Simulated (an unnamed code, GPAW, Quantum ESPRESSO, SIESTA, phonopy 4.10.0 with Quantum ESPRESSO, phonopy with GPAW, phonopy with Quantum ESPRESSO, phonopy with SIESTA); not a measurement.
# Te2Mo (P-3m1): frozen phonons in the unit cell

Is this structure of Te2Mo (P-3m1) stable at the zone centre, and do the programs agree?

Program: Quantum ESPRESSO 7.5. Level of theory: DFT LDA, scalar-relativistic, plane waves, JTH PAW pseudopotentials (first level). Results are calculated unless marked as measured.

## (1) Starting point

The cell holds 3 atoms: 1 Mo and 2 Te. Its edges and angles: a = 3.530 Å, b = 3.530 Å, c = 20.000 Å, α = 90.0°, β = 90.0°, γ = 120.0°. Vacuum lies along c.

## (2) A first look

A cheap run with smearing and empty bands tells whether the crystal has a gap, which sets the smearing width and the k meshes later on.

This step: DFT LDA, scalar-relativistic, plane waves, PAW; PAW set soft_1 (unnamed code).

input.yaml

```yaml
crystal:
  lattice:
    - [3.53, 0.0, 0.0]
    - [-1.765, 3.05707, 0.0]
    - [0.0, 0.0, 20.0]
  atoms:
    - { symbol: Mo, position: [0.0, 0.0, 0.5] }
    - { symbol: Te, position: [0.333333, 0.666667, 0.5828] }
    - { symbol: Te, position: [0.666667, 0.333333, 0.4172] }
kpoints:
  mp_grid: { grid: [6, 6, 1] }
hamiltonian:
  xc: lda
  pseudopotentials: { kind: paw, paw: { folder: soft_1 }, xc_functional: pbe }
scf:
  occupations: { method: gaussian, width: 0.1 }
output:
  forces: true
  stress: true
  eigenvalues: true
```

The run is started by

```sh
dft run input.yaml --threads 2 --pin off --max-ram 5120MiB --backend cpu --events-out ev --progress --plain --runs-dir out
```

Numbers of over 12 decimals in the logs are rounded to 6 here.

The log of the run:

```text
Warning: the atoms were moved onto the symmetric positions of the space group found under crystal.symmetry.tolerance 1.0e-5 (fractional; no operation is sought that the atoms, as they stand in a round, miss by more than twice it, and no atom is moved by as much as it), and the run uses the moved positions. Before a round's move an operation carried an atom to 3.53e-6 Å from where it should land, the largest such dist [...]
Engine: dft, aarch64-unknown-linux-gnu
Pseudopotentials: kind: paw
Pseudopotential: Mo, paw, valence charge 14, recommended cutoff 420 eV (normal), soft_1/Mo.paw
Pseudopotential: Te, paw, valence charge 16, recommended cutoff 420 eV (normal), soft_1/Te.paw
Functional definition: SPW92
  exchange = slater_x
  correlation = pw_c
Crystal: 3 atoms, lattice volume = 215.829 Å³
Basis set: ecut = 420 eV, 4165 PW (Γ)
[...]
E_smearing   = -0.003851  (= −TS)
  E_closure    = 0.000000  (closes the sum)
  Σ components = -18497.313775   (vs F -18497.313775, Δ=0.00e0)
--- Forces (eV/Å), atoms counted from 1 ---
  atom   1  Mo     0.00000000     0.00000000     0.00000000
  atom   2  Te     0.00000000     0.00000000     1.85606110
  atom   3  Te    -0.00000000    -0.00000000    -1.85606110
  max |Σ_I F_I| component: 4.44e-16 eV/Å
--- Stress (GPa, compression-positive) ---
        1.336047       0.000000      -0.000000
        0.000000       1.336047       0.000000
        0.000000       0.000000       4.563945
  P = ⅓ Tr σ = 2.4120 GPa (24.120 kbar)
--- Band table (eV; the first three rows and the last of 7) ---
  k-point 0: bands = [... 19 lower, -0.8683, 0.2964, 0.2964, 0.5764, 2.4911, 2.4911, 5.2615, 5.4842, ... 1 higher]
  k-point 1: bands = [... 19 lower, -1.0529, -0.1550, -0.1204, 0.4270, 2.0393, 2.6786, 3.7898, 4.9754, ... 1 higher]
  k-point 2: bands = [... 19 lower, -1.8925, -0.7254, -0.1288, -0.0865, 2.1377, 2.1592, 4.1583, 4.9125, ... 1 higher]
  k-point 6: bands = [... 19 lower, -2.1384, -1.7693, -1.7693, 1.4975, 1.7908, 1.7908, 3.9818, 3.9818, ... 1 higher]
[key lines of the parts left out:]
SCF converged after 8 iterations
Free energy (F): -18497.313775 eV
Fermi energy:    1.574556 eV
```

Wall time 2.9 s (2 threads of Arm Neoverse V2, shared host); peak memory 0.4 GiB.

Numbers from this step:

| Quantity | Value |
| --- | --- |
| gap on the k-mesh | 0.1745 eV |
| area per atom | 3.597 Å² |

A gap of 0.17 eV on this mesh is too small to trust, so smearing is kept.

## (3) Relaxing the cell, Quantum ESPRESSO LDA

A level has its own equilibrium cell, which is sought here; levels that aren't relaxed below take the first one's cell. Plane waves with JTH PAW potentials: the basis doesn't move with the atoms and converges with the cutoff.

This step: DFT LDA, scalar-relativistic, plane waves, JTH PAW pseudopotentials (Quantum ESPRESSO 7.5).

relax.py

```python
import os
import numpy as np
from ase.io import read, write
from ase.calculators.espresso import Espresso, EspressoProfile
from ase.constraints import FixSymmetry
from ase.optimize import BFGS
from ase.filters import FrechetCellFilter

def calculator(label):
    return Espresso(profile=EspressoProfile(command='mpirun -n 2 pw.x -nk 2', pseudo_dir=os.path.abspath('pseudo')), directory=label,
                    pseudopotentials={'Mo': 'Mo.upf', 'Te': 'Te.upf'}, kpts=(12, 12, 1),
                    input_data=dict(ecutwfc=54.0, ecutrho=270.0, occupations='smearing', smearing='fd', degauss=0.00735, conv_thr=1e-10,
                                    mixing_beta=0.7, electron_maxstep=200, tprnfor=True, tstress=True))

atoms = read('POSCAR')
atoms.set_constraint(FixSymmetry(atoms, symprec=1e-3))
atoms.calc = calculator('relax')
opt = BFGS(FrechetCellFilter(atoms, mask=[1, 1, 0, 0, 0, 1]), trajectory='relax.traj')
if not opt.run(fmax=0.002, steps=80):
    raise RuntimeError('relaxation not converged')
print('cell', atoms.cell.cellpar().round(4), 'volume per atom', round(atoms.get_volume() / len(atoms), 4))
```

POSCAR

```
Mo Te
 1.0000000000000000
     3.5299999999999998    0.0000000000000000    0.0000000000000000
    -1.7649999999999999    3.0570700000000000    0.0000000000000000
     0.0000000000000000    0.0000000000000000   20.0000000000000000
 Mo  Te 
   1   2
Direct
  0.0000000000000000  0.0000000000000000  0.5000000000000000
  0.3333330000000000  0.6666670000000000  0.5828000000000000
  0.6666670000000000  0.3333330000000000  0.4172000000000001
```

The run is started by

```sh
python relax.py
```

The log of the run:

```text
[banners, grids, parts of the stress and lines that vanish by symmetry left out]
[clock times left out]
Step          Energy          fmax
BFGS:    0   -14394.799679        2.029879
BFGS:    1   -14394.914595        1.486825
BFGS:    2   -14395.044520        0.477089
BFGS:    3   -14395.059492        0.585222
[...]
BFGS:    8   -14395.144170        0.003296
BFGS:    9   -14395.144178        0.000104
cell [  3.4255   3.4255  20.      90.      90.     120.    ] volume per atom 67.7454
```

The steps of the relaxation:

```
step  energy less that of the first step (eV)  largest force (eV/Å)  volume (Å³)
   1                                   0.0000                2.0299       215.83
   2                                  -0.1149                1.4868       217.47
   3                                  -0.2448                0.3673       220.08
   4                                  -0.2598                0.1642       219.44
   5                                  -0.2901                0.1551       215.91
   6                                  -0.3189                0.3324       210.13
   7                                  -0.3382                0.2620       204.64
   8                                  -0.3441                0.0624       202.93
   9                                  -0.3445                0.0001       203.17
  10                                  -0.3445                0.0001       203.24
```

```
cell as run  before  after  change
      a (Å)   3.530  3.425  -3.0 %
      b (Å)   3.530  3.425  -3.0 %
```

The atoms that moved most (Å, along periodic axes as changes of fractional coordinates times the final cell, across vacuum about the mean position):

```
atom     dx     dy      dz  length
 Te2  0.000  0.000   0.200   0.200
 Te3  0.000  0.000  -0.200   0.200
```

Final coordinates:

```
CELL_PARAMETERS angstrom
3.42547 0.00000 0.00000
-1.71273 2.96654 0.00000
0.00000 0.00000 20.00000
ATOMIC_POSITIONS crystal
Mo 0.00000 0.00000 0.50000
Te 0.33333 0.66667 0.59282
Te 0.66667 0.33333 0.40718
```

Numbers from this step:

```yaml
area_per_atom: 3.387 Å²
```

The cutoff is raised for this step, since the stress converges more slowly than the forces and a low one would shrink the cell.

## (4) Displaced cells, Quantum ESPRESSO LDA (own cell)

At the zone centre all cells move alike, so single atoms of the unit cell are moved, by 0.02 Å along the few directions that symmetry leaves unlike. In this tall cell the chosen directions point almost along c, so the in-plane shifts are only some thousandths of an Å and the in-plane and shear modes carry more noise.

forces.py

```python
import os
import numpy as np
from ase.io import read, write
from ase.calculators.espresso import Espresso, EspressoProfile
from glob import glob

def calculator(label):
    return Espresso(profile=EspressoProfile(command='mpirun -n 2 pw.x -nk 2', pseudo_dir=os.path.abspath('pseudo')), directory=label,
                    pseudopotentials={'Mo': 'Mo.upf', 'Te': 'Te.upf'}, kpts=(12, 12, 1),
                    input_data=dict(ecutwfc=40.0, ecutrho=200.0, occupations='smearing', smearing='fd', degauss=0.00735, conv_thr=1e-10,
                                    mixing_beta=0.7, electron_maxstep=200, tprnfor=True, tstress=False))

forces = []
for name in sorted(glob('POSCAR-*')):
    atoms = read(name, format='vasp')
    atoms.calc = calculator(name.replace('POSCAR', 'disp'))
    forces.append(atoms.get_forces())
    print(name, 'energy', round(atoms.get_potential_energy(), 6), 'eV  largest force', round(float(abs(forces[-1]).max()), 5), 'eV/A', flush=True)
np.save('forces.npy', np.array(forces))
```

POSCAR

```
Mo Te
 1.0000000000000000
     3.4254698692278427    0.0000000000000000    0.0000000000000000
    -1.7127349096139213    2.9665439410832275    0.0000000000000000
     0.0000000000000000    0.0000000000000000   20.0000000000000000
 Mo  Te 
   1   2
Direct
  0.0000000000000000  0.0000000000000000  0.5000000000000000
  0.3333333333333333  0.6666666666666666  0.5928171000000000
  0.6666666666666666  0.3333333333333333  0.4071829000000000
```

displace.py

```python
import phonopy
from phonopy.interface.calculator import read_crystal_structure, write_supercells_with_displacements

cell, info = read_crystal_structure('POSCAR', interface_mode='vasp')
ph = phonopy.Phonopy(cell, supercell_matrix=[1, 1, 1], primitive_matrix='P')
ph.generate_displacements(distance=0.02)
write_supercells_with_displacements('vasp', ph.supercell, ph.supercells_with_displacements)
ph.save('phonopy_disp.yaml')
print(len(ph.supercells_with_displacements), 'displaced supercells of', len(ph.supercell), 'atoms')
```

The run is started by

```sh
python displace.py
python forces.py
```

The log of the run:

```text
POSCAR-001 energy -14395.134987 eV  largest force 0.33067 eV/A
POSCAR-002 energy -14395.136266 eV  largest force 0.20141 eV/A
POSCAR-003 energy -14395.136171 eV  largest force 0.21417 eV/A
```

The largest force components lie between 0.20 and 0.33 eV/Å. The forces are taken at 40 Ry, well under the cutoff of the relaxation, so they carry a larger basis error.

## (5) Force constants by phonopy, Quantum ESPRESSO LDA (own cell)

Forces over shifts give the constants, symmetry fills in the rest, and the drift of the forces is removed so that the acoustic modes vanish at Γ.

phonons.py

```python
import numpy as np
import phonopy

ph = phonopy.load('phonopy_disp.yaml', produce_fc=False, is_nac=False)
f = np.load('forces.npy')
ph.forces = f - f.mean(axis=1, keepdims=True)
ph.produce_force_constants()
ph.symmetrize_force_constants()
ph.run_qpoints([[0, 0, 0]])
print('THz', np.round(ph.qpoints.frequencies[0], 3))
ph.set_irreps([0, 0, 0], degeneracy_tolerance=0.05)
ph.show_irreps()
```

The run is started by

```sh
python phonons.py
```

The log of the run:

```text
THz [0.    0.    0.    3.423 3.423 4.93  5.504 5.504 7.668]

-------------------------------
  Irreducible representations
-------------------------------
q-point: [0. 0. 0.]
Point group: -3m
Point group at q-point: -3m

Original rotation matrices:

     1         2         3         4         5         6
 --------  --------  --------  --------  --------  --------
  1  0  0  -1  0  0   0 -1  0   0  1  0  -1  1  0   1 -1  0
  0  1  0   0 -1  0   1 -1  0  -1  1  0  -1  0  0   1  0  0
  0  0  1   0  0 -1   0  0  1   0  0 -1   0  0  1   0  0 -1

     7         8         9        10        11        12
 --------  --------  --------  --------  --------  --------
  0  1  0   0 -1  0   1 -1  0  -1  1  0  -1  0  0   1  0  0
  1  0  0  -1  0  0   0 -1  0   0  1  0  -1  1  0   1 -1  0
  0  0 -1   0  0  1   0  0 -1   0  0  1   0  0 -1   0  0  1

Transformation matrix:

 1.000 -0.000  0.000
 0.000  1.000  0.000
 0.000  0.000  1.000

Rotation matrices after transformation matrix:

     E         i        C3        S6        C3        S6
 --------  --------  --------  --------  --------  --------
  1  0  0  -1  0  0   0 -1  0   0  1  0  -1  1  0   1 -1  0
  0  1  0   0 -1  0   1 -1  0  -1  1  0  -1  0  0   1  0  0
  0  0  1   0  0 -1   0  0  1   0  0 -1   0  0  1   0  0 -1

    C2'       sgd       C2'       sgd       C2'       sgd
 --------  --------  --------  --------  --------  --------
  0  1  0   0 -1  0   1 -1  0  -1  1  0  -1  0  0   1  0  0
  1  0  0  -1  0  0   0 -1  0   0  1  0  -1  1  0   1 -1  0
  0  0 -1   0  0  1   0  0 -1   0  0  1   0  0 -1   0  0  1

Character table:

  1 (  -0.000): Not found. Try adjusting tolerance value in IRREPS.
    ( 3,   0.0) ( 3, 180.0) ( 0,   0.0) ( 0,   0.0) ( 0,   0.0) ( 0,   0.0)
    ( 1, 180.0) ( 1,   0.0) ( 1, 180.0) ( 1,   0.0) ( 1, 180.0) ( 1,   0.0)

  4 (   3.423): Eg
    ( 2,   0.0) ( 2,   0.0) ( 1, 180.0) ( 1, 180.0) ( 1, 180.0) ( 1, 180.0)
    ( 0,   0.0) ( 0,   0.0) ( 0,   0.0) ( 0,   0.0) ( 0,   0.0) ( 0,   0.0)

  6 (   4.930): A1g
    ( 1,   0.0) ( 1,   0.0) ( 1,   0.0) ( 1,   0.0) ( 1,   0.0) ( 1,   0.0)
    ( 1,   0.0) ( 1,   0.0) ( 1,   0.0) ( 1,   0.0) ( 1,   0.0) ( 1,   0.0)

  7 (   5.504): Eu
    ( 2,   0.0) ( 2, 180.0) ( 1, 180.0) ( 1,   0.0) ( 1, 180.0) ( 1,   0.0)
    ( 0,   0.0) ( 0,   0.0) ( 0,   0.0) ( 0,   0.0) ( 0,   0.0) ( 0,   0.0)

  9 (   7.668): A2u
    ( 1,   0.0) ( 1, 180.0) ( 1,   0.0) ( 1, 180.0) ( 1,   0.0) ( 1, 180.0)
    ( 1, 180.0) ( 1,   0.0) ( 1, 180.0) ( 1,   0.0) ( 1, 180.0) ( 1,   0.0)
```

Numbers from this step:

* highest optical zone-centre mode (no LO-TO term): 255.8 cm⁻¹
* lowest optical zone-centre mode: 114.2 cm⁻¹

No LO-TO term; unit eigenvectors of the mass-weighted matrix. Modes at Γ, with each element's share of the kinetic energy:

```
mode  frequency (cm⁻¹)  Mo %  Te %
   1               0.0    27    73
   2               0.0    27    73
   3               0.0    27    73
   4             114.2     0   100
   5             114.2     0   100
   6             164.5     0   100
   7             183.6    73    27
   8             183.6    73    27
   9             255.8    73    27
```

Displacements in mode 4 (114.2 cm⁻¹), the largest set to 1:
```
Mo1  0.00  0.00  0.00
Te2  1.00 -0.38  0.00
Te3 -1.00  0.38  0.00
```

Displacements in mode 6 (164.5 cm⁻¹), the largest set to 1:
```
Mo1  0.00  0.00  0.00
Te2  0.00  0.00 -1.00
Te3  0.00  0.00  1.00
```

The lowest optical mode at Γ lies at 114 cm⁻¹.

## (6) Relaxing the cell, GPAW LDA

A level has its own equilibrium cell, which is sought here; levels that aren't relaxed below take the first one's cell. Plane waves don't move with the atoms and converge with the cutoff; the PAW setups add fixed atomic parts.

This step: DFT LDA, scalar-relativistic, plane waves, GPAW PAW setups (GPAW 26.7.0).

relax.py

```python
import os
import numpy as np
from ase.io import read, write
from gpaw import GPAW, PW, FermiDirac
from ase.constraints import FixSymmetry
from ase.optimize import BFGS
from ase.filters import FrechetCellFilter

def calculator(label):
    return GPAW(mode=PW(650), xc='LDA', kpts={'size': (12, 12, 1), 'gamma': True}, occupations=FermiDirac(0.1),
                convergence={'forces': 1e-4, 'density': 1e-7}, maxiter=200, txt=label + '.txt')

atoms = read('POSCAR')
atoms.set_constraint(FixSymmetry(atoms, symprec=1e-3))
atoms.calc = calculator('relax')
opt = BFGS(FrechetCellFilter(atoms, mask=[1, 1, 0, 0, 0, 1]), trajectory='relax.traj')
if not opt.run(fmax=0.002, steps=80):
    raise RuntimeError('relaxation not converged')
print('cell', atoms.cell.cellpar().round(4), 'volume per atom', round(atoms.get_volume() / len(atoms), 4))
```

POSCAR is that of step 4.

The run is started by

```sh
mpirun -n 2 gpaw python relax.py
```

The log of the run:

```text
[clock times left out]
Step          Energy          fmax
BFGS:    0      -20.580995        0.286976
BFGS:    1      -20.584325        0.225054
BFGS:    2      -20.588699        0.045468
BFGS:    3      -20.588772        0.038338
BFGS:    4      -20.589147        0.013488
BFGS:    5      -20.589156        0.003180
BFGS:    6      -20.589156        0.000184
cell [  3.398   3.398  20.     90.     90.    120.   ] volume per atom 66.6625
cell [  3.398   3.398  20.     90.     90.    120.   ] volume per atom 66.6625
```

The steps of the relaxation:

```
step  energy less that of the first step (eV)  largest force (eV/Å)  volume (Å³)
   1                                   0.0000                0.2266       203.24
   2                                  -0.0033                0.1610       202.68
   3                                  -0.0077                0.0455       200.90
   4                                  -0.0078                0.0383       200.86
   5                                  -0.0082                0.0055       200.18
   6                                  -0.0082                0.0028       200.02
   7                                  -0.0082                0.0002       199.99
```

```
cell as run  before  after  change
      a (Å)   3.425  3.398  -0.8 %
      b (Å)   3.425  3.398  -0.8 %
```

The relaxed structure:

```
Mo Te
1.0
     3.39798    0.00000    0.00000
    -1.69899    2.94274    0.00000
     0.00000    0.00000   20.00000
Mo Te
1 2
Direct
  0.00000 0.00000 0.50000
  0.33333 0.66667 0.59253
  0.66667 0.33333 0.40747
```

Worked out from the results:

```
area per atom : 3.333 Å²
```

The cutoff is raised for this step, since the stress converges more slowly than the forces and a low one would shrink the cell.

## (7) Forces on displaced atoms, GPAW LDA (own cell)

In this tall cell the chosen directions point almost along c, so the in-plane shifts are only some thousandths of an Å and the in-plane and shear modes carry more noise.

forces.py

```python
import os
import numpy as np
from ase.io import read, write
from gpaw import GPAW, PW, FermiDirac
from glob import glob
from ase.parallel import parprint, world

def calculator(label):
    return GPAW(mode=PW(500), xc='LDA', kpts={'size': (12, 12, 1), 'gamma': True}, occupations=FermiDirac(0.1),
                convergence={'forces': 1e-4, 'density': 1e-7}, maxiter=200, txt=label + '.txt')

forces = []
for name in sorted(glob('POSCAR-*')):
    atoms = read(name, format='vasp')
    atoms.calc = calculator(name.replace('POSCAR', 'disp'))
    forces.append(atoms.get_forces())
    parprint(name, 'energy', round(atoms.get_potential_energy(), 6), 'eV  largest force', round(float(abs(forces[-1]).max()), 5), 'eV/A', flush=True)
if world.rank == 0:
    np.save('forces.npy', np.array(forces))
```

POSCAR

```
Mo Te
 1.0000000000000000
     3.3979832156850249    0.0000000000000000    0.0000000000000000
    -1.6989916078425125    2.9427397864163689    0.0000000000000000
     0.0000000000000000    0.0000000000000000   20.0000000000000000
 Mo  Te 
   1   2
Direct
  0.0000000000000000  0.0000000000000000  0.5000000000000000
  0.3333333333333333  0.6666666666666666  0.5925313000000000
  0.6666666666666666  0.3333333333333333  0.4074687000000000
```

displace.py is that of step 4.

The run is started by

```sh
python displace.py
mpirun -n 2 gpaw python forces.py
```

The log of the run:

```text
POSCAR-001 energy -20.555789 eV  largest force 0.32974 eV/A
POSCAR-002 energy -20.556843 eV  largest force 0.20294 eV/A
POSCAR-003 energy -20.557096 eV  largest force 0.21629 eV/A
```

Worked out from the results:

```
net force left over, by displaced cell : 3.00e-5, 0, 0 eV/Å
```

The largest force components lie between 0.20 and 0.33 eV/Å.

(Part 1 of 2 ends here.)

[Host names and launcher messages were left out of these logs when they were recorded.]

[Logs are printed without paths, hosts, clocks, repeated set-up lines and the standing remarks that a program may print on its own settings, such as how far it seeks lower states.]

[Hosts, paths, dates, database ids (printed as entryN), source tags and the programs' standing remarks are cut or masked in the printed files.]
